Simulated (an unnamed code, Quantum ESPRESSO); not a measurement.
# Antimonene monolayer under biaxial strain: gauge factor of the direct gap and its extrapolation to 3 %

Stretching a single layer of antimony shifts the photon energy at which direct optical transitions begin. Anyone designing a strain sensor or a tunable absorber from it needs the shift per cent of strain, and needs to know whether a few computed points can be carried to a strain outside their range. Here four strains from −3 % to 1.5 % are used to predict the gap at 3 %, where a separate run was withheld. The first attempt at the slope contains an error, which is found and corrected further on.

| quantity | symbol | value | unit | origin |
| --- | --- | --- | --- | --- |
| strain of the withheld run | $\epsilon^*$ | 3 | % | setting of the series |
| gap at −3 % (first fitted row) | $E_a$ | 1.806 | eV | computed [1] |
| gap at 1.5 % (last fitted row) | $E_b$ | 1.479 | eV | computed [1] |

[1] Computed: Quantum ESPRESSO 7.5, plane-wave DFT, PBE, GBRV ultrasoft pseudopotentials.

## Which gap is followed

The strain $\varepsilon$ is the same along both in-plane directions. To first order each band state moves in proportion to it, by its deformation potential. The gap between two given states is then

$$E_g = E_0 + D\varepsilon ,$$

where $D$ is the deformation potential of the upper state less that of the lower. This holds only while the same two states bound the gap.

Band edges from the vacuum level in the fitted rows, and both gaps (computed: Quantum ESPRESSO 7.5, plane-wave DFT, PBE, GBRV ultrasoft pseudopotentials):

| ε (%) | valence top (eV) | conduction bottom (eV) | fundamental gap (eV) | least direct gap (eV) |
| --- | --- | --- | --- | --- |
| −3 | −4.642 | −3.524 | 1.118 | 1.806 |
| −1.5 | −4.754 | −3.532 | 1.222 | 1.689 |
| 0 | −4.853 | −3.540 | 1.313 | 1.580 |
| 1.5 | −4.940 | −3.548 | 1.392 | 1.479 |

The monolayer has an indirect gap in all four rows. From the first row to the last, the valence top falls by about 0.30 eV and the conduction bottom by only about 0.02 eV, so the fundamental gap widens. The least direct gap narrows by 0.327 eV over the same range. At least one of its two states is therefore not a printed band edge, and $D$ cannot be read from the edge columns. It has to be fitted to the direct gap itself.

## A first slope

Fitted rows; u = ε less its mean, w = E_g less its mean; the sums of the last two columns are S_xx and S_xy (computed: Quantum ESPRESSO 7.5, plane-wave DFT, PBE, GBRV ultrasoft pseudopotentials):

| row | ε (%) | E_g (eV) | u | w | u² | u·w |
| --- | --- | --- | --- | --- | --- | --- |
| 1 | −3.0 | 1.806 | −2.25 | 0.1675 | 5.062 | −0.37687 |
| 2 | −1.5 | 1.689 | −0.75 | 0.0505 | 0.562 | −0.03787 |
| 3 | 0.0 | 1.580 | 0.75 | −0.0585 | 0.562 | −0.04387 |
| 4 | 1.5 | 1.479 | 2.25 | −0.1595 | 5.062 | −0.35887 |
| sum | −3.0 | 6.554 |  |  | 11.248 | −0.81748 |
| mean | −0.75 | 1.6385 |  |  |  |  |

A least-squares slope is a sum of products divided by a sum of squares. Strain is counted from the unstrained sheet, so the sums in the table, which are taken about the means, are first referred back to zero strain:

$$D=\frac{\sum \varepsilon E_g}{\sum \varepsilon^2}=\frac{S_{xy}+n\bar\varepsilon\bar E}{S_{xx}+n\bar\varepsilon^2}$$

$$D=\frac{-0.81748+4\times(-0.75)\times1.6385}{11.248+4\times(-0.75)^2}=-0.425\ \text{eV per \%}$$

The rows themselves give a quick check. Over the 4.5 % they span, this slope would lower the gap by almost 2 eV, whereas the table shows a fall of 0.327 eV.

## The fault and the corrected line

The quotient of raw sums minimises $\sum(E_g-D\varepsilon)^2$. That expression has no $E_0$, so the line is forced through zero gap at zero strain. The numerator is dominated by $n\bar\varepsilon\bar E$, which depends on the size of the gap and not on its change. Adding the same constant to all four gaps would alter this "slope", though a true slope would stay as it was.

With $E_0$ left free, the minimum requires the line to pass through the means. What remains to be fitted is $w=Du$ in the centred variables:

$$D=\frac{S_{xy}}{S_{xx}}=\frac{-0.81748}{11.248}=-0.0727\ \text{eV per \%}$$

The gauge factor is thus −72.7 meV per %, or $D_1=-7.27$ eV per unit strain. The intercept is

$$E_0=\bar E-D\bar\varepsilon=1.6385-(-0.0727)\times(-0.75)=1.5840\ \text{eV}$$

Residuals of the line, E_g less (intercept + slope × ε) (arithmetic):

| ε | E_g | line | residual |
| --- | --- | --- | --- |
| −3.0 | 1.806 | 1.8021 | 0.0039 |
| −1.5 | 1.689 | 1.6931 | −0.0041 |
| 0.0 | 1.580 | 1.5840 | −0.0040 |
| 1.5 | 1.479 | 1.4749 | 0.0041 |

Squaring the four residuals, adding them, dividing by $n-2=2$ and taking the root gives a scatter $s=0.0057$ eV. At 3 % the line predicts

$$E^*_{\rm lin}=1.5840+(-0.0727)\times3.000=1.366\ \text{eV}$$

with the standard error

$$\sigma_{\rm pred}=s\sqrt{1+\frac1n+\frac{(\varepsilon^*-\bar\varepsilon)^2}{S_{xx}}}=0.0057\sqrt{1+\frac14+1.250}=0.0090\ \text{eV}$$

The residuals are positive at both ends and negative in the middle. This is the mark of an upward curvature, not of random scatter.

## Two curved laws

Hopping integrals and bonding–antibonding splittings fall roughly as powers of the bond length. If the gap does the same in the lattice constant,

$$E_g=E_0(1+\varepsilon)^{-p}\approx E_0\left[1-p\varepsilon+\tfrac12p(p+1)\varepsilon^2\right],$$

with $\varepsilon$ as a pure number. The law has two parameters, like the line, but its slope fixes its curvature. Taken through the first and last rows,

$$p=-\frac{\ln(1.479/1.806)}{\ln(1.015/0.970)}=4.40$$

$$E^*_{\rm pow}=1.479\left(\frac{1.030}{1.015}\right)^{-4.40}=1.387\ \text{eV}$$

A parabola leaves the curvature free. For equal steps its second differences are constant, and their mean over the four rows is half of the last step less the first:

$$\bar\delta^2=\frac{(1.479-1.580)-(1.689-1.806)}{2}=0.0080\ \text{eV}$$

Here $\bar\delta^2$ is a single symbol, not a square. The next row is the last one plus the last step plus this constant:

$$E^*_{\rm par}=1.479+(1.479-1.580)+0.0080=1.386\ \text{eV}$$

Curvature also affects the meaning of the gauge factor. The rows lie symmetrically about −0.75 %, so for a parabola the fitted line has the slope of the curve at that strain. At zero strain the slope follows from the two rows on either side: $(1.479-1.689)/3.0$ eV per %, which is about −70 meV per %.

## Against the withheld run

| quantity | this estimate | held against | unit | estimate less reference |
| --- | --- | --- | --- | --- |
| least direct gap on the mesh at 3 %, parabola | 1.386 | 1.387 (a) | eV | −0.0010 |
| least direct gap on the mesh at 3 %, straight line | 1.366 | 1.387 (a) | eV | −0.021 |
| least direct gap on the mesh there, power law | 1.387 | 1.387 (a) | eV | 0 |
| gauge factor, against the same four strains at another level | −72.7 | −70.7 (b) | meV per % | −2.0 (−2.8 %) |

(a) Full calculation of the withheld strain, by Quantum ESPRESSO 7.5, plane-wave DFT, PBE, GBRV ultrasoft pseudopotentials.

(b) Full calculation: Quantum ESPRESSO 7.5, plane-wave DFT, LDA, GBRV ultrasoft pseudopotentials.

The parabola and the power law agree with the withheld calculation within the rounding of the rows, which alone can move the parabola's prediction by about 0.002 eV. The straight line comes out 0.021 eV too low. Freeing the curvature raises the prediction by 0.020 eV, so the missing curvature is shown to be the cause. The miss is more than twice $\sigma_{\rm pred}$, but that error bar assumes random scatter and cannot allow for a missing term that grows with distance from the data.

The success of the power law does not make 4.40 a property of one bond. The atomic heights were held fixed, so the tilted bonds lengthen by a smaller fraction than the lattice constant, and the exponent in the bond length would be larger still. Hopping between s and p orbitals is usually given an exponent of about 2. The law serves here as a smooth curve with suitable curvature.

None of the three laws would serve for the fundamental gap up to 3 %. That gap has reached 1.392 eV at 1.5 %, yet it can never exceed the least direct gap, which is 1.387 eV at 3 %. Its rise must therefore end in between. In the full calculation the two gaps coincide at 3 %.

The LDA strains are counted from the same lattice constant as the PBE ones, which was relaxed with PBE. On these equal cells the LDA gauge factor is smaller in size by 2.0 meV per %. Rounding of the PBE rows can shift this difference by up to $0.0005\times(2.25+0.75+0.75+2.25)/11.248=0.0003$ eV per %, or 0.3 meV per %. At equal lattice constants the slope therefore depends little on the choice between these two functionals. The same cannot be said when each functional starts from its own unstrained monolayer. LDA favours a smaller lattice constant: its energy is lowest at the most compressed strain of the series. There its direct gap falls more steeply than the PBE gap does at zero strain, so a gauge factor taken about each functional's own equilibrium would be larger in size with LDA, not smaller.

The size of the gap is uncertain too: semilocal functionals understate it, while the omitted spin–orbit coupling, which in so heavy an element can shift levels by some tenths of an eV, would be expected to lower it. A measured gauge factor would also differ because a real sheet changes its thickness when stretched. The withheld run shares the fixed heights, so its agreement supports the extrapolation at clamped heights and not the response of a free sheet.

Measured cost (Sb, k-mesh 12×12×1), on shared hosts:

| program | run | level | atoms | cutoff | hardware | wall time |
| --- | --- | --- | --- | --- | --- | --- |
| unnamed code | cell relaxation | PBE | 2 | 420 eV | 2 threads of Arm Neoverse V1 | 15 s |
